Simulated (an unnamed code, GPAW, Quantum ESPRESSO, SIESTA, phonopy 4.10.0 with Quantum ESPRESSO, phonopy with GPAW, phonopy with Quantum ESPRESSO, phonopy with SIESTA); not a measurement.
## GeCl2 (Fm-3m): frozen phonons in the unit cell

Is this structure of GeCl2 (Fm-3m) stable at the zone centre, and do the programs agree?

Main program and level: Quantum ESPRESSO 7.5; DFT LDA, plane waves, GBRV ultrasoft pseudopotentials (first level).

The structure was built from a prototype and need not be the compound's stable phase.

### Step 1. Starting point

It takes space group Fm-3m (No. 225, cubic). Conventional cell: a = 6.446 Å, b = 6.446 Å, c = 6.446 Å, α = 90.00°, β = 90.00°, γ = 90.00°. Ge has 8 Cl at 2.79 Å nearest. Cl has 4 Ge at 2.79 Å nearest. Farther neighbours and most contacts between anions are not listed.

Coordinates:

```cif
data_structure
_symmetry_space_group_name_H-M 'P 1'
_symmetry_Int_Tables_number 1
_cell_length_a 4.5582
_cell_length_b 4.5582
_cell_length_c 4.5582
_cell_angle_alpha 60.000
_cell_angle_beta 60.000
_cell_angle_gamma 60.000
_cell_volume 66.97
loop_
_atom_site_label
_atom_site_type_symbol
_atom_site_fract_x
_atom_site_fract_y
_atom_site_fract_z
_atom_site_occupancy
Ge1 Ge 0.00000 0.00000 0.00000 1
Cl2 Cl 0.25000 0.25000 0.25000 1
Cl3 Cl 0.75000 0.75000 0.75000 1
```

### Step 2. A probe with smearing

A cheap run with smearing and empty bands tells whether the crystal has a gap, which sets the smearing width and the k meshes later on.

This step: DFT LDA, scalar-relativistic, plane waves, PAW; PAW set soft_1 (unnamed code).

Contents of input.yaml:

```yaml
crystal:
  lattice:
    - [0.0, 3.22312, 3.22312]
    - [3.22312, 0.0, 3.22312]
    - [3.22312, 3.22312, 0.0]
  atoms:
    - { symbol: Ge, position: [0.0, 0.0, 0.0] }
    - { symbol: Cl, position: [0.25, 0.25, 0.25] }
    - { symbol: Cl, position: [0.75, 0.75, 0.75] }
kpoints:
  mp_grid: { grid: [6, 6, 6] }
hamiltonian:
  xc: lda
  pseudopotentials: { kind: paw, paw: { folder: soft_1 }, xc_functional: pbe }
scf:
  occupations: { method: gaussian, width: 0.1 }
output:
  forces: true
  stress: true
  eigenvalues: true
```

Command:

```sh
> dft run input.yaml --threads 4 --pin off --max-ram 9216MiB --backend cpu --events-out ev --progress --plain --runs-dir out
```

Numbers of over 12 decimals in the logs are rounded to 6 here.

The log of the run:

```text
Engine: dft, aarch64-unknown-linux-gnu
Pseudopotentials: kind: paw
Pseudopotential: Ge, paw, valence charge 14, recommended cutoff 420 eV (normal), soft_1/Ge.paw
Pseudopotential: Cl, paw, valence charge 7, recommended cutoff 420 eV (normal), soft_1/Cl.paw
Functional definition: SPW92
  exchange = slater_x
  correlation = pw_c
Crystal: 3 atoms, lattice volume = 66.967 Å³
Basis set: ecut = 420 eV, 1363 PW (Γ)
Bands: 18, of which v1, the nominal top of the filled ones, is band 14 counted from 1 (13 counted from 0)
Symmetry: 48 space group operations
Space group: Fm-3m (ITA 225), of the structure as read, at distance tolerance 4.1e-5 Å
k-points: 16 of 216
Non-local potential: Ge, projectors of the file, l = 0: 2, l = 1: 2, l = 2: 3, l = 3: 1
Non-local potential: Cl, projectors of the file, l = 0: 2, l = 1: 2, l = 2: 1
PAW form: soft (Blöchl's): semilocal exchange-correlation on the pseudo side does not see the compensation charge
[...]
E_ewald      = -1975.914960
  E_core_change = 2.289310  (= ΣΔE_core)
  E_smearing   = -0.000000  (= −TS)
  E_closure    = -0.000000  (closes the sum)
  Σ components = -6305.800553   (vs F -6305.800553, Δ=0.00e0)
--- Forces (eV/Å), atoms counted from 1 ---
  atom   1  Ge    -0.00000000     0.00000000     0.00000000
  atom   2  Cl     0.00000000     0.00000000     0.00000000
  atom   3  Cl    -0.00000000     0.00000000     0.00000000
  max |Σ_I F_I| component: 4.63e-17 eV/Å
--- Stress (GPa, compression-positive) ---
       -0.827629      -0.000000       0.000000
       -0.000000      -0.827629      -0.000000
       -0.000000       0.000000      -0.827629
  P = ⅓ Tr σ = -0.8276 GPa (-8.276 kbar)
--- Band table (eV; the first three rows and the last of 16) ---
  k-point 0: bands = [... 10 lower, 1.4284, 2.7882, 2.7882, 2.7882, 6.9953, 6.9953, 6.9953, 12.2223]
  k-point 1: bands = [... 10 lower, 1.3952, 2.6358, 2.6358, 3.5513, 7.2507, 7.3225, 7.3225, 12.6835]
  k-point 2: bands = [... 10 lower, 1.3673, 2.3100, 2.3100, 4.2128, 8.1088, 8.1088, 8.4238, 13.2739]
  k-point 15: bands = [... 10 lower, 2.4631, 3.3887, 3.8167, 4.0227, 8.1992, 9.0327, 9.2937, 12.0559]
[key lines of the parts left out:]
SCF converged after 7 iterations
Free energy (F): -6305.800553 eV
Fermi energy:    5.565843 eV
```

Elapsed: 0.52 s, on 4 threads of Arm Neoverse V1, shared host; peak memory 0.3 GiB; 1.5 s of CPU time.

Numbers from this step:

```yaml
pressure: -0.8276 GPa
gap_on_the_k_mesh: 2.329 eV
volume_per_atom: 22.32 Å³
```

A gap of 2.3 eV opens on this mesh, so the crystal is taken as an insulator; the start stands at -0.83 GPa.

### Step 3. The level's own cell, Quantum ESPRESSO LDA

A level has its own equilibrium cell, which is sought here; levels that aren't relaxed below take the first one's cell. Plane waves with GBRV ultrasoft potentials: the basis doesn't move with the atoms and converges with the cutoff.

This step: DFT LDA, plane waves, GBRV ultrasoft pseudopotentials (Quantum ESPRESSO 7.5).

Contents of relax.py:

```python
import os
import numpy as np
from ase.io import read, write
from ase.calculators.espresso import Espresso, EspressoProfile
from ase.constraints import FixSymmetry
from ase.optimize import BFGS
from ase.filters import FrechetCellFilter

def calculator(label):
    return Espresso(profile=EspressoProfile(command='mpirun -n 4 pw.x -nk 4', pseudo_dir=os.path.abspath('pseudo')), directory=label,
                    pseudopotentials={'Ge': 'Ge.upf', 'Cl': 'Cl.upf'}, kpts=(6, 6, 6),
                    input_data=dict(ecutwfc=61.0, ecutrho=366.0, occupations='smearing', smearing='gaussian', degauss=0.002, conv_thr=1e-10,
                                    mixing_beta=0.7, electron_maxstep=200, tprnfor=True, tstress=True, disk_io='none'))

atoms = read('POSCAR')
atoms.set_constraint(FixSymmetry(atoms, symprec=1e-3))
atoms.calc = calculator('relax')
opt = BFGS(FrechetCellFilter(atoms), trajectory='relax.traj')
if not opt.run(fmax=0.002, steps=80):
    raise RuntimeError('relaxation not converged')
print('cell', atoms.cell.cellpar().round(4), 'volume per atom', round(atoms.get_volume() / len(atoms), 4))
```

Contents of POSCAR:

```
Ge Cl
 1.0000000000000000
     0.0000000000000000    3.2231200000000002    3.2231200000000002
     3.2231200000000002    0.0000000000000000    3.2231200000000002
     3.2231200000000002    3.2231200000000002    0.0000000000000000
 Ge  Cl 
   1   2
Direct
  0.0000000000000000  0.0000000000000000 -0.0000000000000000
  0.2500000000000000  0.2500000000000000  0.2500000000000000
  0.7500000000000000  0.7500000000000000  0.7500000000000000
```

Command:

```sh
> python relax.py
```

The log of the run:

```text
[clock times left out]
Step          Energy          fmax
BFGS:    0    -3806.940146        0.121599
BFGS:    1    -3806.940744        0.108662
BFGS:    2    -3806.942909        0.001875
cell [ 4.5334  4.5334  4.5334 60.     60.     60.    ] volume per atom 21.9607
```

Step by step:

```
step  energy less that of the first step (eV)  volume (Å³)
   1                                   0.0000        66.97
   2                                  -0.0006        66.85
   3                                  -0.0028        65.88
```

```csv
"conventional cell, symmetrised",before,after,change
a (Å),6.446,6.411,-0.5 %
b (Å),6.446,6.411,-0.5 %
c (Å),6.446,6.411,-0.5 %
volume (Å³/atom),22.32,21.96,-1.6 %
```

The relaxed structure:

```cif
data_structure
_symmetry_space_group_name_H-M 'P 1'
_symmetry_Int_Tables_number 1
_cell_length_a 4.5334
_cell_length_b 4.5334
_cell_length_c 4.5334
_cell_angle_alpha 60.000
_cell_angle_beta 60.000
_cell_angle_gamma 60.000
_cell_volume 65.88
loop_
_atom_site_label
_atom_site_type_symbol
_atom_site_fract_x
_atom_site_fract_y
_atom_site_fract_z
_atom_site_occupancy
Ge1 Ge 0.00000 0.00000 0.00000 1
Cl2 Cl 0.25000 0.25000 0.25000 1
Cl3 Cl 0.75000 0.75000 0.75000 1
```

Numbers from this step:

```yaml
volume_per_atom: 21.96 Å³
```

The cutoff is raised for this step, since the stress converges more slowly than the forces and a low one would shrink the cell.

### Step 4. Displaced cells, Quantum ESPRESSO LDA (own cell)

At the zone centre all cells move alike, so single atoms of the unit cell are moved, by 0.01 Å along the few directions that symmetry leaves unlike.

Contents of forces.py:

```python
import os
import numpy as np
from ase.io import read, write
from ase.calculators.espresso import Espresso, EspressoProfile
from glob import glob

def calculator(label):
    return Espresso(profile=EspressoProfile(command='mpirun -n 4 pw.x -nk 4', pseudo_dir=os.path.abspath('pseudo')), directory=label,
                    pseudopotentials={'Ge': 'Ge.upf', 'Cl': 'Cl.upf'}, kpts=(6, 6, 6),
                    input_data=dict(ecutwfc=45.0, ecutrho=270.0, occupations='smearing', smearing='gaussian', degauss=0.002, conv_thr=1e-10,
                                    mixing_beta=0.7, electron_maxstep=200, tprnfor=True, tstress=False, disk_io='none'))

forces = []
for name in sorted(glob('POSCAR-*')):
    atoms = read(name, format='vasp')
    atoms.calc = calculator(name.replace('POSCAR', 'disp'))
    forces.append(atoms.get_forces())
    print(name, 'energy', round(atoms.get_potential_energy(), 6), 'eV  largest force', round(float(abs(forces[-1]).max()), 5), 'eV/A', flush=True)
np.save('forces.npy', np.array(forces))
```

Contents of POSCAR:

```
Ge Cl
 1.0000000000000000
     0.0000000000000000    3.2056254999999991    3.2056254999999978
     3.2056254999999991    0.0000000000000000    3.2056255000000000
     3.2056254999999991    3.2056255000000013    0.0000000000000000
 Ge  Cl 
   1   2
Direct
  0.0000000000000000  0.0000000000000000  0.0000000000000000
  0.2500000000000000  0.2500000000000000  0.2500000000000000
  0.7500000000000000  0.7500000000000001  0.7500000000000000
```

Contents of displace.py:

```python
import phonopy
from phonopy.interface.calculator import read_crystal_structure, write_supercells_with_displacements

cell, info = read_crystal_structure('POSCAR', interface_mode='vasp')
ph = phonopy.Phonopy(cell, supercell_matrix=[1, 1, 1], primitive_matrix='P')
ph.generate_displacements(distance=0.01)
write_supercells_with_displacements('vasp', ph.supercell, ph.supercells_with_displacements)
ph.save('phonopy_disp.yaml')
print(len(ph.supercells_with_displacements), 'displaced supercells of', len(ph.supercell), 'atoms')
```

Command:

```sh
> python displace.py
> python forces.py
```

The log of the run:

```text
POSCAR-001 energy -3806.936273 eV  largest force 0.0015 eV/A
POSCAR-002 energy -3806.936123 eV  largest force 0.01986 eV/A
```

The largest force components lie between 0.0015 and 0.020 eV/Å; forces this small want a tight SCF. The forces are taken at 45 Ry, well under the cutoff of the relaxation, so they carry a larger basis error.

### Step 5. Force constants by phonopy, Quantum ESPRESSO LDA (own cell)

Forces over shifts give the constants, symmetry fills in the rest, and the drift of the forces is removed so that the acoustic modes vanish at Γ.

Contents of phonons.py:

```python
import numpy as np
import phonopy

ph = phonopy.load('phonopy_disp.yaml', produce_fc=False, is_nac=False)
f = np.load('forces.npy')
ph.forces = f - f.mean(axis=1, keepdims=True)
ph.produce_force_constants()
ph.symmetrize_force_constants()
ph.run_qpoints([[0, 0, 0]])
print('THz', np.round(ph.qpoints.frequencies[0], 3))
ph.set_irreps([0, 0, 0], degeneracy_tolerance=0.05)
ph.show_irreps()
```

Command:

```sh
> python phonons.py
```

The log of the run:

```text
THz [-1.185 -1.185 -1.185 -0.     0.     0.     6.169  6.169  6.169]

-------------------------------
  Irreducible representations
-------------------------------
q-point: [0. 0. 0.]
Point group: m-3m
Point group at q-point: m-3m

Original rotation matrices:

     1         2         3         4         5         6
 --------  --------  --------  --------  --------  --------
  1  0  0  -1  0  0   1  1  1  -1 -1 -1   0  1  0   0 -1  0
  0  1  0   0 -1  0   0  0 -1   0  0  1   1  0  0  -1  0  0
  0  0  1   0  0 -1  -1  0  0   1  0  0  -1 -1 -1   1  1  1

     7         8         9        10        11        12
 --------  --------  --------  --------  --------  --------
  0  0 -1   0  0  1  -1 -1 -1   1  1  1   0 -1  0   0  1  0
  1  1  1  -1 -1 -1   0  0  1   0  0 -1  -1  0  0   1  0  0
  0 -1  0   0  1  0   0  1  0   0 -1  0   0  0 -1   0  0  1

    13        14        15        16        17        18
 --------  --------  --------  --------  --------  --------
  0  0  1   0  0 -1  -1  0  0   1  0  0   0  0  1   0  0 -1
 -1 -1 -1   1  1  1   0 -1  0   0  1  0   1  0  0  -1  0  0
  1  0  0  -1  0  0   1  1  1  -1 -1 -1   0  1  0   0 -1  0

    19        20        21        22        23        24
 --------  --------  --------  --------  --------  --------
 -1  0  0   1  0  0  -1 -1 -1   1  1  1   0 -1  0   0  1  0
  1  1  1  -1 -1 -1   0  1  0   0 -1  0   0  0 -1   0  0  1
  0  0 -1   0  0  1   1  0  0  -1  0  0   1  1  1  -1 -1 -1

    25        26        27        28        29        30
 --------  --------  --------  --------  --------  --------
  0  1  0   0 -1  0   0  0 -1   0  0  1   1  0  0  -1  0  0
 -1 -1 -1   1  1  1   0 -1  0   0  1  0   0  0  1   0  0 -1
  0  0  1   0  0 -1  -1  0  0   1  0  0  -1 -1 -1   1  1  1

    31        32        33        34        35        36
 --------  --------  --------  --------  --------  --------
  1  1  1  -1 -1 -1   0  1  0   0 -1  0   0  0 -1   0  0  1
[...]
37        38        39        40        41        42
 --------  --------  --------  --------  --------  --------
[...]
43        44        45        46        47        48
 --------  --------  --------  --------  --------  --------
[...]
Transformation matrix:

 0.000  0.500  0.500
 0.500  0.000  0.500
 0.500  0.500  0.000

Rotation matrices after transformation matrix:

     E         i        C4        S4       C4^2       sgh
 --------  --------  --------  --------  --------  --------
[...]
C4        S4       C4^2       sgh       C2        sgd
 --------  --------  --------  --------  --------  --------
[...]
C4^2       sgh       C2        sgd       C3        S6
 --------  --------  --------  --------  --------  --------
[...]
C2        sgd       C3        S6        C4        S4
 --------  --------  --------  --------  --------  --------
[...]
C3        S6        C2        sgd       C3        S6
 --------  --------  --------  --------  --------  --------
[...]
C4        S4        C3        S6        C4        S4
 --------  --------  --------  --------  --------  --------
[...]
0  1  0   0 -1  0   0  0  1   0  0 -1   0  0  1   0  0 -1
  1  0  0  -1  0  0   1  0  0  -1  0  0   0 -1  0   0  1  0

    C3        S6        C2        sgd       C3        S6
 --------  --------  --------  --------  --------  --------
  0 -1  0   0  1  0  -1  0  0   1  0  0   0 -1  0   0  1  0
  0  0  1   0  0 -1   0  0  1   0  0 -1   0  0 -1   0  0  1
 -1  0  0   1  0  0   0  1  0   0 -1  0   1  0  0  -1  0  0

    C2        sgd       C3        S6        C4        S4
 --------  --------  --------  --------  --------  --------
 -1  0  0   1  0  0   0  1  0   0 -1  0   1  0  0  -1  0  0
  0  0 -1   0  0  1   0  0 -1   0  0  1   0  0 -1   0  0  1
  0 -1  0   0  1  0  -1  0  0   1  0  0   0  1  0   0 -1  0

Character table:

  1 (  -1.185): T1u
    ( 3,   0.0) ( 3, 180.0) ( 1,   0.0) ( 1, 180.0) ( 1, 180.0) ( 1,   0.0)
    ( 1,   0.0) ( 1, 180.0) ( 1, 180.0) ( 1,   0.0) ( 1, 180.0) ( 1,   0.0)
    ( 1, 180.0) ( 1,   0.0) ( 1, 180.0) ( 1,   0.0) ( 0,   0.0) ( 0,   0.0)
    ( 1, 180.0) ( 1,   0.0) ( 0,   0.0) ( 0,   0.0) ( 1,   0.0) ( 1, 180.0)
    ( 0,   0.0) ( 0,   0.0) ( 1, 180.0) ( 1,   0.0) ( 0,   0.0) ( 0,   0.0)
    ( 1,   0.0) ( 1, 180.0) ( 0,   0.0) ( 0,   0.0) ( 1,   0.0) ( 1, 180.0)
    ( 0,   0.0) ( 0,   0.0) ( 1, 180.0) ( 1,   0.0) ( 0,   0.0) ( 0,   0.0)
    ( 1, 180.0) ( 1,   0.0) ( 0,   0.0) ( 0,   0.0) ( 1,   0.0) ( 1, 180.0)

  4 (   0.000): T1u
    ( 3,   0.0) ( 3, 180.0) ( 1,   0.0) ( 1, 180.0) ( 1, 180.0) ( 1,   0.0)
    ( 1,   0.0) ( 1, 180.0) ( 1, 180.0) ( 1,   0.0) ( 1, 180.0) ( 1,   0.0)
    ( 1, 180.0) ( 1,   0.0) ( 1, 180.0) ( 1,   0.0) ( 0,   0.0) ( 0,   0.0)
    ( 1, 180.0) ( 1,   0.0) ( 0,   0.0) ( 0,   0.0) ( 1,   0.0) ( 1, 180.0)
    ( 0,   0.0) ( 0,   0.0) ( 1, 180.0) ( 1,   0.0) ( 0,   0.0) ( 0,   0.0)
    ( 1,   0.0) ( 1, 180.0) ( 0,   0.0) ( 0,   0.0) ( 1,   0.0) ( 1, 180.0)
    ( 0,   0.0) ( 0,   0.0) ( 1, 180.0) ( 1,   0.0) ( 0,   0.0) ( 0,   0.0)
    ( 1, 180.0) ( 1,   0.0) ( 0,   0.0) ( 0,   0.0) ( 1,   0.0) ( 1, 180.0)

  7 (   6.169): T2g
    ( 3,   0.0) ( 3,   0.0) ( 1, 180.0) ( 1, 180.0) ( 1, 180.0) ( 1, 180.0)
    ( 1, 180.0) ( 1, 180.0) ( 1, 180.0) ( 1, 180.0) ( 1,   0.0) ( 1,   0.0)
    ( 1, 180.0) ( 1, 180.0) ( 1,   0.0) ( 1,   0.0) ( 0,   0.0) ( 0,   0.0)
    ( 1,   0.0) ( 1,   0.0) ( 0,   0.0) ( 0,   0.0) ( 1, 180.0) ( 1, 180.0)
    ( 0,   0.0) ( 0,   0.0) ( 1,   0.0) ( 1,   0.0) ( 0,   0.0) ( 0,   0.0)
    ( 1, 180.0) ( 1, 180.0) ( 0,   0.0) ( 0,   0.0) ( 1, 180.0) ( 1, 180.0)
    ( 0,   0.0) ( 0,   0.0) ( 1,   0.0) ( 1,   0.0) ( 0,   0.0) ( 0,   0.0)
    ( 1,   0.0) ( 1,   0.0) ( 0,   0.0) ( 0,   0.0) ( 1, 180.0) ( 1, 180.0)
```

Numbers from this step:

- highest optical zone-centre mode (no LO-TO term): 205.8 cm⁻¹
- lowest optical zone-centre mode: -39.52 cm⁻¹

No LO-TO term; unit eigenvectors of the mass-weighted matrix. The modes at Γ (shares of kinetic energy by element, %) (negative means imaginary):

```
mode  frequency (cm⁻¹)  symmetry  Ge %  Cl %
   1             -39.5       T1u    49    51
   2             -39.5       T1u    49    51
   3             -39.5       T1u    49    51
   4               0.0       T1u    51    49
   5               0.0       T1u    51    49
   6               0.0       T1u    51    49
   7             205.8       T2g     0   100
   8             205.8       T2g     0   100
   9             205.8       T2g     0   100
```

Displacements in mode 3 (-39.5 cm⁻¹), the largest set to 1:
```
Ge1  0.00  0.98  0.18
Cl2  0.00 -1.00 -0.19
Cl3  0.00 -1.00 -0.19
```

Displacements in mode 7 (205.8 cm⁻¹), the largest set to 1:
```
Ge1  0.00  0.00  0.00
Cl2  0.09 -0.02  1.00
Cl3 -0.09  0.02 -1.00
```

The lowest optical mode at Γ is imaginary, 40i cm⁻¹.

### Step 6. Relaxing the cell, GPAW LDA

A level has its own equilibrium cell, which is sought here; levels that aren't relaxed below take the first one's cell. Plane waves don't move with the atoms and converge with the cutoff; the PAW setups add fixed atomic parts.

This step: DFT LDA, scalar-relativistic, plane waves, GPAW PAW setups (GPAW 26.7.0).

Contents of relax.py:

```python
import os
import numpy as np
from ase.io import read, write
from gpaw import GPAW, PW, FermiDirac
from ase.constraints import FixSymmetry
from ase.optimize import BFGS
from ase.filters import FrechetCellFilter

def calculator(label):
    return GPAW(mode=PW(650), xc='LDA', kpts={'size': (6, 6, 6), 'gamma': True}, occupations=FermiDirac(0.01),
                convergence={'forces': 1e-4, 'density': 1e-7}, maxiter=200, txt=label + '.txt')

atoms = read('POSCAR')
atoms.set_constraint(FixSymmetry(atoms, symprec=1e-3))
atoms.calc = calculator('relax')
opt = BFGS(FrechetCellFilter(atoms), trajectory='relax.traj')
if not opt.run(fmax=0.002, steps=80):
    raise RuntimeError('relaxation not converged')
print('cell', atoms.cell.cellpar().round(4), 'volume per atom', round(atoms.get_volume() / len(atoms), 4))
```

POSCAR is that of step 4.

Command:

```sh
> mpirun -n 4 gpaw python relax.py
```

The log of the run:

```text
[clock times left out]
Step          Energy          fmax
BFGS:    0      -11.711207        0.029899
BFGS:    1      -11.711243        0.026600
BFGS:    2      -11.711261        0.000051
cell [ 4.5276  4.5276  4.5276 60.     60.     60.    ] volume per atom 21.8759
cell [ 4.5276  4.5276  4.5276 60.     60.     60.    ] volume per atom 21.8759
cell [ 4.5276  4.5276  4.5276 60.     60.     60.    ] volume per atom 21.8759
cell [ 4.5276  4.5276  4.5276 60.     60.     60.    ] volume per atom 21.8759
```

Relaxation path:

| step | energy less that of the first step (eV) | volume (Å³) |
| --- | --- | --- |
| 1 | 0.0000 | 65.88 |
| 2 | 0.0000 | 65.85 |
| 3 | -0.0001 | 65.63 |

| conventional cell, symmetrised | before | after | change |
| --- | --- | --- | --- |
| a (Å) | 6.411 | 6.403 | -0.1 % |
| b (Å) | 6.411 | 6.403 | -0.1 % |
| c (Å) | 6.411 | 6.403 | -0.1 % |
| volume (Å³/atom) | 21.96 | 21.88 | -0.4 % |

The relaxed structure:

```
Ge Cl
1.0
     0.00000    3.20149    3.20149
     3.20149    0.00000    3.20149
     3.20149    3.20149    0.00000
Ge Cl
1 2
Direct
  0.00000 0.00000 0.00000
  0.25000 0.25000 0.25000
  0.75000 0.75000 0.75000
```

Numbers from this step:

```
volume per atom : 21.88 Å³
```

Its volume is 0.4 % below that of the first level. The cutoff is raised for this step, since the stress converges more slowly than the forces and a low one would shrink the cell.

[end of part 1 of 2]

[Host names and launcher messages were left out of these logs when they were recorded.]

[Logs are printed without paths, hosts, clocks, repeated set-up lines and the standing remarks that a program may print on its own settings, such as how far it seeks lower states.]

[Hosts, paths, dates, database ids (printed as entryN), source tags and the programs' standing remarks are cut or masked in the printed files.]
